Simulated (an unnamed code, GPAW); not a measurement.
# 1T-MnI2 bilayer, AA in an electric field

Aim: the dipole that a field along the normal induces in 1T-MnI2 bilayer, AA.

Method: unnamed-code plane waves; layer without images along its normal, relaxation of atoms and in-plane cell, with D3(BJ) dispersion, in the first sound run; inputs show where later runs differ, in GPAW 26.7.0 and the unnamed code.

Most raw output is cut from this account.

### Step 1. Set-up

The cell holds 6 atoms: 4 I and 2 Mn. Cell: a = 3.798 Å, b = 3.798 Å, c = 25.807 Å, α = 90.0°, β = 90.0°, γ = 120.0°. Regions: layer 1: 1T-MnI2, 3 atoms (2 I and 1 Mn); layer 2: 1T-MnI2, 3 atoms (2 I and 1 Mn). Vacuum lies along c.

### Step 2. Relaxing the atoms

Forces are removed first; all later runs use this geometry.

The input, input.yaml:

```yaml
crystal:
  lattice:
    - [3.798453, 0.0, 0.0]
    - [-1.8992265, 3.2895567931, 0.0]
    - [0.0, 0.0, 25.8068765921]
  atoms:
    - { symbol: I, position: [0.6666666667, 0.3333333333, 0.309994895] }
    - { symbol: Mn, position: [0.0, 0.0, 0.373029224], spin: 4.0 }
    - { symbol: I, position: [0.3333333333, 0.6666666667, 0.4360635529] }
    - { symbol: I, position: [0.6666666667, 0.3333333333, 0.5639364471] }
    - { symbol: Mn, position: [0.0, 0.0, 0.626970776], spin: -4.0 }
    - { symbol: I, position: [0.3333333333, 0.6666666667, 0.690005105] }
  periodic: [true, true, false]
magnetization:
  spin_polarized: true
kpoints:
  mp_grid: { grid: [9, 9, 1] }
hamiltonian:
  xc: pbe
  dispersion: d3bj
scf:
  occupations: { method: fermi_dirac, width: 0.05 }
relax:
  f_tol: 0.01
  max_steps: 90
  cell: {}
```

On the command line:

```sh
$ dft run input.yaml --threads 4 --pin off --max-ram 8192MiB --backend cpu --events-out ev --progress --plain --runs-dir out
```

It took 2.5 min on 4 threads of Intel Xeon Platinum 8488C (Sapphire Rapids), shared host; peak memory 1.8 GiB.

Step by step:

| step | energy less that of the first step (eV) | largest force component (eV/Å) | volume (Å³) |
| --- | --- | --- | --- |
| 1 | 0.0000 | 2.9078 | 542.46 |
| 2 | -0.6351 | 0.8595 | 571.78 |
| 3 | -0.9398 | 0.0695 | 608.71 |
| 4 | -0.9492 | 0.0643 | 619.39 |
| 5 | -0.9517 | 0.0410 | 621.24 |
| 6 | -0.9525 | 0.0177 | 623.47 |
| 7 | -0.9526 | 0.0039 | 623.57 |
| 8* | -0.9578 | 0.0038 | 623.57 |
| 9 | -0.9578 | 0.0017 | 624.36 |
| 10* | -0.9578 | 0.0017 | 624.36 |

Relaxation steps marked * repeat the geometry before them on a plane-wave basis chosen anew for their cell, so energy and pressure can jump there.

The run keeps the 6 symmetry operations that it works with, so distortions that break them were not tested.

| cell as run | before | after | change |
| --- | --- | --- | --- |
| a (Å) | 3.798 | 4.075 | +7.3 % |
| b (Å) | 3.798 | 4.075 | +7.3 % |

The atoms that moved most (Å, along periodic axes as changes of fractional coordinates times the final cell, across vacuum about the mean position):

```csv
atom,dx,dy,dz,length
I6,0.000,0.000,0.122,0.122
I1,0.000,0.000,-0.122,0.122
Mn2,0.000,0.000,-0.083,0.083
Mn5,0.000,0.000,0.083,0.083
I4,0.000,0.000,0.050,0.050
I3,0.000,0.000,-0.050,0.050
```

The relaxed structure:

```cif
data_structure
_symmetry_space_group_name_H-M 'P 1'
_symmetry_Int_Tables_number 1
_cell_length_a 4.0751
_cell_length_b 4.0751
_cell_length_c 43.4138
_cell_angle_alpha 90.000
_cell_angle_beta 90.000
_cell_angle_gamma 120.000
_cell_volume 624.36
loop_
_atom_site_label
_atom_site_type_symbol
_atom_site_fract_x
_atom_site_fract_y
_atom_site_fract_z
_atom_site_occupancy
I1 I 0.66667 0.33333 0.18147 1
Mn2 Mn 0.00000 0.00000 0.21983 1
I3 I 0.33333 0.66667 0.25806 1
I4 I 0.66667 0.33333 0.33638 1
Mn5 Mn 0.00000 0.00000 0.37461 1
I6 I 0.33333 0.66667 0.41297 1
```

This step gave:

```yaml
free_energy: -37853.6967 eV
gap_by_band_count: 1.019 eV
absolute_magnetization: 9.958 μB
site_moments: 0.1074, 4.427, 0.1049, -0.1049, -4.427, -0.1074 μB
symmetry_operations: 6
```

Site moment by atom:

```csv
atom,site moment (μB)
I1,0.11
Mn2,4.43
I3,0.10
I4,-0.10
Mn5,-4.43
I6,-0.11
```

The relaxation lowered the energy of the cell by 0.958 eV.

### Step 3. Plane waves, PBE

The work function is the vacuum plateau of the electrostatic potential less the Fermi level; a dipole layer lets the two faces have plateaus of their own.

This step: GPAW, PAW setups; slab in vacuum (GPAW 26.7.0).

The cell differs from the one that the last finished run ended in (c 43.414 → 26.050 Å).

The input, run.py:

```python
import json
import numpy as np
from ase import Atoms
from gpaw import GPAW, PW

slab = Atoms(
    ['I', 'Mn', 'I', 'I', 'Mn', 'I'],
    positions=[
        [2.03756, 1.17638, 8.00000],
        [0.00000, 0.00000, 9.66533],
        [0.00000, 2.35277, 11.32509],
        [2.03756, 1.17638, 14.72515],
        [-0.00000, -0.00000, 16.38492],
        [0.00000, 2.35277, 18.05025]],
    cell=[[4.07511, -0.0, -0.0], [-2.03756, 3.52915, -0.0], [-0.0, -0.0, 26.0502]],
    pbc=[True, True, False],
    magmoms=[0.0, 4.0, 0.0, 0.0, -4.0, 0.0])

slab.calc = GPAW(mode=PW(400), xc='PBE', kpts={'size': (9, 9, 1), 'gamma': True},
                 occupations={'name': 'fermi-dirac', 'width': 0.05}, nbands='140%',
                 convergence={'density': 1e-05}, maxiter=200,
                 poissonsolver={'dipolelayer': 'xy'},
                 symmetry={'tolerance': 1e-3}, txt='slab.txt')
result = {}
energy = slab.get_potential_energy()
fermi = slab.calc.get_fermi_level()
v = slab.calc.get_electrostatic_potential().mean((0, 1)) - fermi
n = slab.calc.get_pseudo_density().mean((0, 1))
L = slab.cell[2, 2]
z = np.arange(len(v)) * L / len(v)
low, high = slab.positions[:, 2].min(), slab.positions[:, 2].max()
below, above = np.interp([low - 5.8, high + 5.8], z, v)
slopes = [np.interp(x, z, np.gradient(v, z)) for x in (low - 5.8, high + 5.8)]
eps = np.array([[slab.calc.get_eigenvalues(k, s) for k in range(len(slab.calc.get_ibz_k_points()))]
                for s in range(slab.calc.get_number_of_spins())]) - fermi
top, bottom = eps[eps < 0].max(), eps[eps > 0].min()
dipole = slab.get_dipole_moment()[2]
print(f'energy {energy:.4f} eV, Fermi level {fermi:.4f} eV, dipole {dipole:.5f} e A')
print(f'potential 5.8 A off the faces, from the Fermi level: lower {below:.4f} eV, upper {above:.4f} eV')
print(f'slope of the potential there: lower {slopes[0]:.5f}, upper {slopes[1]:.5f} eV/A')
print(f'nearest levels on the mesh: {top:.4f} and {bottom:.4f} eV')
print('magnetic moment', round(slab.get_magnetic_moment(), 3))
result.update(energy=energy, fermi=fermi, dipole=dipole, below=below, above=above, slopes=slopes, edges=[top, bottom],
              z=z.tolist(), v=v.tolist(), n=n.tolist(), positions=slab.positions.tolist(),
              forces=slab.get_forces(apply_constraint=False).tolist(), moments=slab.get_magnetic_moments().tolist())
json.dump(result, open('result.json', 'w'))
```

On the command line:

```sh
$ OMP_NUM_THREADS=1 OPENBLAS_NUM_THREADS=1 python run.py
```

This step gave:

```yaml
dipole_along_the_normal: 3.95e-4 e·Å
levels_nearest_the_fermi_level_on_the_mesh: -0.4907, 0.5228 eV from the Fermi level
upper_work_function: 4.788 eV
lower_work_function: 4.788 eV
site_moments: 0.08581, 4.251, 0.08383, -0.08383, -4.251, -0.08581 μB
upper_ionisation_energy: 5.278 eV
sum_of_the_site_moments: 0 μB
```

The electrostatic potential energy of an electron (without an applied field's), less the Fermi level, planar mean by z:

```
z (Å)  electrostatic potential energy of an electron (without an applied field's), less the Fermi level, planar mean (eV)
  0.0                                                                                                                4.79
  0.5                                                                                                                4.79
  1.0                                                                                                                4.79
  1.5                                                                                                                4.79
  2.0                                                                                                                4.79
  2.5                                                                                                                4.79
  3.0                                                                                                                4.79
  3.5                                                                                                                4.79
  4.0                                                                                                                4.79
  4.5                                                                                                                4.79
  5.0                                                                                                                4.78
  5.5                                                                                                                4.75
  6.0                                                                                                                4.64
  6.5                                                                                                                4.12
  7.0                                                                                                                1.93
  7.5                                                                                                               -5.90
  8.0                                                                                                               -15.4
  8.5                                                                                                               -7.29
  9.0                                                                                                               -2.78
  9.5                                                                                                               -6.57
 10.0                                                                                                               -5.12
 10.5                                                                                                               -3.10
 11.0                                                                                                               -11.2
 11.5                                                                                                               -13.7
 12.0                                                                                                               -2.25
 12.5                                                                                                                2.97
 13.0                                                                                                                4.04
 13.5                                                                                                                3.18
 14.0                                                                                                               -1.41
 14.5                                                                                                               -12.8
 15.0                                                                                                               -12.3
 15.5                                                                                                               -3.43
 16.0                                                                                                               -4.64
 16.5                                                                                                               -6.86
 17.0                                                                                                               -2.91
 17.5                                                                                                               -6.29
 18.0                                                                                                               -15.4
 18.5                                                                                                               -7.17
 19.0                                                                                                                1.48
 19.5                                                                                                                4.02
 20.0                                                                                                                4.61
 20.5                                                                                                                4.75
 21.0                                                                                                                4.78
 21.5                                                                                                                4.79
 22.0                                                                                                                4.79
 22.5                                                                                                                4.79
 23.0                                                                                                                4.79
 23.5                                                                                                                4.79
 24.0                                                                                                                4.79
 24.5                                                                                                                4.79
 25.0                                                                                                                4.79
 25.5                                                                                                                4.79
```

The pseudo valence density, planar mean oscillates, so the rows of the table below give means over windows of 2.29 Å about each position, cut where the curve ends. Its maxima inside the range that stand out by 2 % of the span (Å: e/Å³): 7.5: 0.268, 8.5: 0.310, 9.6: 1.23, 10.8: 0.308, 11.9: 0.264, 14.2: 0.264, 15.2: 0.308, 16.5: 1.23, 17.5: 0.310, 18.5: 0.268. Its minima: 7.9: 0.141, 9.0: 0.282, 10.4: 0.277, 11.3: 0.145, 13.1: 0.0373, 14.8: 0.145, 15.6: 0.277, 17.1: 0.282, 18.1: 0.141.

Table of pseudo valence density, planar mean by z; means over each step:

```
z (Å)  pseudo valence density, planar mean (e/Å³)
 3.44                                      1.7e-5
 5.72                                      0.0141
 8.02                                       0.233
10.30                                       0.533
12.59                                       0.121
14.88                                       0.263
17.18                                       0.508
19.46                                      0.0883
21.75                                      2.1e-4
24.04                                           0
```

Site moment by atom:

```
atom  site moment (μB)
  I1              0.09
 Mn2              4.25
  I3              0.08
  I4             -0.08
 Mn5             -4.25
  I6             -0.09
```

Force by atom:

```csv
atom,x (eV/Å),y (eV/Å),z (eV/Å),size
I1,0.000,0.000,-0.120,0.120
Mn2,0.000,0.000,-0.037,0.037
I3,0.000,0.000,0.003,0.003
I4,0.000,0.000,-0.003,0.003
Mn5,0.000,0.000,0.037,0.037
I6,0.000,0.000,0.120,0.120
```

The layer is gapped, so the Fermi level lies somewhere inside the gap, set by smearing and numerics, and these work functions are no property of the material; the band edges below the vacuum level are. The potential is flat to 5.5e-5 eV/Å where it is read, so the vacuum is wide enough. The geometry is the other program's minimum (found with a dispersion term); here the largest force on a free atom is 0.12 eV/Å.

(Part 1 of 3 ends here.)

[Logs are printed without paths, hosts, clocks, repeated set-up lines and the standing remarks that a program may print on its own settings, such as how far it seeks lower states.]

[Hosts, paths, dates, database ids (printed as entryN), source tags and the programs' standing remarks are cut or masked in the printed files.]
